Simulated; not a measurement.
# Ba on Ru(0001), hcp start, 2x2 cell: work function, bands and core levels, part 3 of 4

Aim: how the adsorbate changes the work function, the valence spectrum and the core levels in Ba on Ru(0001), hcp start, 2x2 cell. Spin–orbit coupling is left out of the bands throughout.

DFT, PBE, plane-wave PAW, scalar-relativistic; PAW set soft_1.

So far, work function, upper face (eV): step 2 (the clean face) 5.03; step 3 (relaxing the atoms) 1.98.

**4. Layer-resolved bands, DOS and potential (continued)**

Peaks of A(k,E) at the labelled points: for each region the eleven nearest the zero at most, each over 6 % of that point's highest, less those above the energy where the solved bands run out; weight and spread sum the levels within three half widths or 0.3 eV, so near peaks share levels. Peaks of the spectral function, the first 40 of 108 rows:

```
point  weight on  E (eV)  A (1/eV)  weight near the peak  rms spread of levels (eV)
    K      total   -4.48      6.57                 2.701                      0.114
    K      total   -4.24     4.186                 2.747                      0.134
    K      total    -3.8     8.667                 2.983                      0.044
    K      total   -2.62     6.792                 2.177                      0.089
    K      total   -2.28     6.858                 3.895                       0.13
    K      total   -2.04      7.52                 3.865                      0.127
    K      total   -1.12     3.536                  1.03                      0.041
    K      total   -0.66     3.499                 1.088                      0.069
    K      total    0.26     3.052                 0.794                      0.017
    K      total    0.62     6.055                 1.998                      0.064
    K        top    -4.5      0.54                 0.272                       0.14
    K        top   -4.22     0.534                 0.257                      0.142
    K        top   -3.84     0.656                 0.229                      0.113
    K        top   -2.64     1.404                 0.373                      0.084
    K        top   -2.28     4.621                 1.646                      0.061
    K        top   -1.12     0.373                 0.114                      0.098
    K        top   -0.66     0.877                 0.315                      0.107
    K        top    0.26      1.55                 0.476                      0.018
    K        top    0.64     0.591                 0.211                      0.084
    K     middle   -5.22     1.919                 0.585                      0.029
    K     middle   -4.48     3.579                 1.396                      0.106
    K     middle   -4.24     1.848                 1.365                      0.124
    K     middle   -3.84     4.152                 1.441                      0.082
    K     middle   -2.62      2.34                 0.753                      0.058
    K     middle    -2.3     0.875                 0.256                      0.095
    K     middle   -1.12     1.407                 0.418                      0.016
    K     middle   -0.66      1.08                  0.32                      0.044
    K     middle    0.26     1.094                 0.311                      0.012
    K     middle    0.64     1.131                 0.391                      0.079
    K     bottom   -5.22     1.132                 0.332                      0.024
    K     bottom   -4.46     2.462                 1.031                      0.116
    K     bottom   -4.22     1.813                 1.123                      0.138
    K     bottom   -3.78     4.489                 1.437                      0.028
    K     bottom   -2.62     3.064                 0.923                      0.035
    K     bottom   -2.04     6.163                  1.99                      0.054
    K     bottom   -1.12     1.755                 0.497                      0.011
    K     bottom   -0.66      1.54                 0.452                      0.042
    K     bottom    0.62     4.347                 1.395                      0.046
    Γ      total   -7.44     3.222                 0.996                          0
    Γ      total   -6.24      3.43                 0.997                      0.017
```

The DOS has structure finer than the step of the table below, so its rows give means over 1 eV, whole bins alone (the curve runs from -30.0 to 0.725 eV). Peaks (eV: height): total -5.2: 21.8, -4.4: 24.4, -2.7: 29.6, -2.0: 34.9; Ru 4d -5.3: 18.0, -4.1: 21.9, -2.7: 27.6, -2.0: 32.1; Ru 5s -5.2: 3.57, -4.5: 2.66, -3.4: 1.49, -1.8: 2.12; Ru 5p* -4.1: 0.480, -1.9: 0.871; Ba 6s -1.9: 0.317, -0.9: 0.573, 0.5: 0.611.

* holds the states left over by the projection beside any projected weight of its own, shared among the starred shells. The DOS by E, zero at the Fermi level; means over each step; 7 of 9 lines; values in states/eV/cell:

```
E (eV)   total    Ru 4d   Ru 5s   Ru 5p*    Ba 6s   Ba 5d*    Ba 6p
   -29    1.04  0.00599  0.0180   3.1e-4   8.3e-4        0        0
   -28   0.960  0.00554  0.0167   2.8e-4   7.7e-4        0        0
   -27       0        0       0        0        0        0        0
   -26       0        0       0        0        0        0        0
   -25       0        0       0        0        0        0        0
   -24       0        0       0        0        0        0        0
   -23       0        0       0        0        0        0        0
   -22       0        0       0        0        0        0        0
   -21       0        0       0        0        0        0        0
   -20       0        0       0        0        0        0        0
   -19       0        0       0        0        0        0        0
   -18       0        0       0        0        0        0        0
   -17       0        0       0        0        0        0        0
   -16       0        0       0        0        0        0        0
   -15       0        0       0        0        0        0        0
   -14    5.90   0.0532  0.0702  0.00273  0.00502        0        0
   -13  0.0954   5.8e-4  6.1e-4   2.1e-5   8.1e-5        0        0
   -12       0        0       0        0        0        0        0
   -11       0        0       0        0        0        0        0
   -10       0        0       0        0        0        0        0
    -9       0        0       0        0        0        0        0
    -8  0.0225   1.9e-4  0.0219   3.2e-4   4.9e-5   5.4e-6   5.2e-5
    -7   0.840   0.0209   0.795   0.0208  0.00155   2.3e-4  0.00164
    -6    8.14     5.88    2.13    0.119  0.00766  0.00156  0.00601
    -5    19.2     16.1    2.77    0.299   0.0181  0.00587   0.0107
    -4    21.1     19.2    1.39    0.413   0.0113   0.0126   0.0117
    -3    21.3     19.7    1.11    0.372   0.0538   0.0141   0.0157
    -2    29.2     26.8    1.51    0.664    0.170   0.0305   0.0214
    -1    20.3     17.8    1.37    0.712    0.386   0.0380   0.0150
     0    20.2     17.4    1.25     1.01    0.402   0.0595   0.0123
```

Sums over each group's atoms; a table of it gives point samples, which can step over narrow peaks. The DOS of the group by E, zero at the Fermi level; 7 of 12 lines; values in states/eV:

```
E (eV)  other layers: Ru 4d  layer 1: Ru 4d  layer 3: Ru 4d  layer 2: Ru 4d  layer 1: Ru 5s  other layers: Ru 5s  layer 3: Ru 5s
   -29                    0          4.6e-5               0               0          1.4e-4                    0               0
   -28                    0          8.9e-5               0               0          2.6e-4                    0               0
   -27                    0               0               0               0               0                    0               0
   -26                    0               0               0               0               0                    0               0
   -25                    0               0               0               0               0                    0               0
   -24                    0               0               0               0               0                    0               0
   -23                    0               0               0               0               0                    0               0
   -22                    0               0               0               0               0                    0               0
   -21                    0               0               0               0               0                    0               0
   -20                    0               0               0               0               0                    0               0
   -19                    0               0               0               0               0                    0               0
   -18                    0               0               0               0               0                    0               0
   -17                    0               0               0               0               0                    0               0
   -16                    0               0               0               0               0                    0               0
   -15                    0               0               0               0               0                    0               0
   -14                    0          0.0768               0          3.2e-4           0.107                    0          2.3e-5
   -13                    0               0               0               0               0                    0               0
   -12                    0               0               0               0               0                    0               0
   -11                    0               0               0               0               0                    0               0
   -10                    0               0               0               0               0                    0               0
    -9                    0               0               0               0               0                    0               0
    -8                    0               0               0               0          1.2e-6               1.0e-6          4.7e-6
    -7              0.00369         0.00416         0.00379         0.00431          0.0849               0.0732           0.337
    -6                0.275           0.428            1.71            1.99           0.260                0.222           0.768
    -5                 2.36            2.97            5.40            5.62           0.847                0.797           0.667
    -4                 4.45            4.66            5.78            5.38           0.343                0.285           0.242
    -3                 4.05            4.71            4.71            4.67           0.374                0.213           0.141
    -2                 9.43            8.93            5.93            5.99           0.575                0.436           0.261
    -1                 4.83            4.25            2.92            3.13           0.477                0.540           0.211
     0                 5.78            5.19            3.50            3.62           0.451                0.435           0.145
```

This run's widths, added to any smearing of the DOS itself: Gaussian 0.3 eV, Lorentzian 0.1 eV plus 0.08 an eV of depth. The intensity by binding energy, zero at the Fermi level; values in % of the maximum within 13 eV:

```
binding energy (eV)  21.2 eV  40.8 eV  900 eV  1486.7 eV  9251.7 eV
                 -1     1.99     1.98    2.03       2.04       2.34
                  0     34.8     34.5    35.0       35.1       36.8
                  1     62.0     61.6    62.4       62.6       67.1
                  2     99.3     99.6    99.2       99.2       97.9
                  3     69.6     68.5    69.6       69.6       68.4
                  4     66.1     64.0    66.5       66.6       68.0
                  5     53.4     50.7    54.4       54.8       66.0
                  6     21.7     20.1    22.6       23.0       34.3
                  7     3.66     3.52    4.09       4.33       10.4
                  8     1.58     1.60    1.79       1.89       4.09
                  9    0.919     1.02    1.15       1.25       3.14
                 10    0.613    0.810   0.942       1.09       3.65
                 11    0.441    0.827    1.02       1.28       5.63
                 12        -     1.25    1.64       2.23       11.9
                 13        -     3.71    5.06       7.22       42.7
                 14        -     7.81    10.7       15.5       93.1
                 15        -     2.02    2.75       3.91       23.0
                 16        -    0.772    1.04       1.44       8.13
                 17        -    0.429   0.574      0.776       4.24
                 18        -    0.287   0.386      0.512       2.75
                 19        -    0.212   0.293      0.382       2.07
                 20        -    0.167   0.241      0.313       1.76
                 21        -    0.137   0.214      0.277       1.66
                 22        -    0.116   0.203      0.266       1.74
                 23        -    0.102   0.210      0.278       2.02
                 24        -   0.0926   0.240      0.324       2.62
                 25        -   0.0884   0.311      0.430       3.83
                 26        -   0.0928   0.479      0.676       6.50
                 27        -    0.117   0.915       1.31       13.2
                 28        -    0.181    1.89       2.73       28.3
                 29        -    0.176    1.90       2.74       28.4
```

Maxima picked by a test of local sharpness, so broad peaks and shoulders can be missing; peaks within 0.45 eV of a curve's cut are left out. Valence peaks, by row:

```
photon energy (eV)  binding energy (eV)  height (% of the maximum within 13 eV)  main shell  its share (%)
              21.2                 4.15                                   66.89       Ru 4d          99.82
              21.2                 1.95                                     100       Ru 4d          99.74
              21.2                 0.45                                   63.51       Ru 4d          99.49
              40.8                 13.8                                   8.546       Ba 5p          95.11
              40.8                 4.15                                   64.89       Ru 4d          99.81
              40.8                 1.95                                     100       Ru 4d          99.81
              40.8                 0.45                                   63.08       Ru 4d          99.67
               900                 13.8                                   11.76       Ba 5p          96.72
               900                 4.15                                   67.39       Ru 4d          98.77
               900                 1.95                                     100       Ru 4d          99.01
               900                 0.45                                   63.82       Ru 4d          98.57
              1487                 13.8                                   16.96       Ba 5p          97.66
              1487                 4.15                                   67.55       Ru 4d          98.11
              1487                 1.95                                     100       Ru 4d           98.5
              1487                 0.45                                   64.03       Ru 4d          97.85
              9252                 28.5                                    32.9       Ba 5s             99
              9252                 13.8                                     102       Ba 5p          99.12
              9252                  5.1                                   66.41       Ru 4d          67.26
              9252                  4.3                                    70.9       Ru 4d           78.3
              9252                 1.85                                     100       Ru 4d          83.56
              9252                 0.45                                   67.19       Ru 4d          79.82
```

From the Fermi level. Planar mean, electrostatic potential against z:

```
z (Å)  planar mean, electrostatic potential (eV)
  0.0                                       3.33
  0.5                                       3.98
  1.0                                       4.63
  1.5                                       5.06
  2.0                                       5.06
  2.5                                       5.06
  3.0                                       5.06
  3.5                                       5.06
  4.0                                       5.05
  4.5                                       5.03
  5.0                                       4.95
  5.5                                       4.66
  6.0                                       3.63
  6.5                                    -0.0165
  7.0                                      -15.1
  7.5                                      -26.8
  8.0                                      -15.3
  8.5                                      -2.09
  9.0                                      -10.4
  9.5                                      -26.2
 10.0                                      -20.8
 10.5                                      -3.91
 11.0                                      -6.29
 11.5                                      -23.5
 12.0                                      -24.5
 12.5                                      -7.41
 13.0                                      -3.72
 13.5                                      -20.1
 14.0                                      -25.9
 14.5                                      -10.1
 15.0                                      0.712
 15.5                                      0.724
 16.0                                      -3.42
 16.5                                      -5.85
 17.0                                      -3.96
 17.5                                     -0.593
 18.0                                      0.840
 18.5                                       1.43
 19.0                                       1.71
 19.5                                       1.85
 20.0                                       1.92
 20.5                                       1.95
 21.0                                       1.97
 21.5                                       1.97
 22.0                                       1.98
 22.5                                       1.98
 23.0                                       2.46
 23.5                                       3.11
```

Shapes are the site's partial DOS without matrix elements, which overweights lines from ligand s bands. Intensity, Ru L-beta2 against emission energy less the core level's binding energy, zero at the Fermi level; read off at these points:

```
emission energy less the core level's binding energy (eV)  intensity, Ru L-beta2 (% of the unpolarised maximum)
                                                    -29.0                                                 0.373
                                                    -28.0                                                 0.403
                                                    -27.0                                                 0.434
                                                    -26.0                                                 0.470
                                                    -25.0                                                 0.512
                                                    -24.0                                                 0.561
                                                    -23.0                                                 0.619
                                                    -22.0                                                 0.687
                                                    -21.0                                                 0.767
                                                    -20.0                                                 0.862
                                                    -19.0                                                 0.976
                                                    -18.0                                                  1.12
                                                    -17.0                                                  1.29
                                                    -16.0                                                  1.51
                                                    -15.0                                                  1.80
                                                    -14.0                                                  2.17
                                                    -13.0                                                  2.63
                                                    -12.0                                                  3.25
                                                    -11.0                                                  4.18
                                                    -10.0                                                  5.63
                                                     -9.0                                                  8.03
                                                     -8.0                                                  12.5
                                                     -7.0                                                  22.0
                                                     -6.0                                                  42.0
                                                     -5.0                                                  66.3
                                                     -4.0                                                  82.5
                                                     -3.0                                                  93.9
                                                     -2.2                                                 100.0
                                                     -2.0                                                  99.6
                                                     -1.0                                                  83.1
                                                      0.0                                                  52.4
                                                      1.0                                                  25.2
```

Run time: 9.8 s on 1 × NVIDIA GB200 with 8 threads of Arm Neoverse V2, shared host (SCF, states at listed k-points and DOS, PBE, BaRu16, 17 atoms, k-mesh 12×12×1, cutoff 420 eV).

(Part 3 of 4 ends here.)

[Logs are printed without paths, hosts, clocks, repeated set-up lines and the standing remarks that a program may print on its own settings, such as how far it seeks lower states.]

[Hosts, paths, dates, database ids (printed as entryN), source tags and the programs' standing remarks are cut or masked in the printed files.]

[Maps of the electrostatic potential energy from the program leave out the sawtooth potential of an applied field or a dipole correction, so their vacuum need not be flat; work functions include it.]
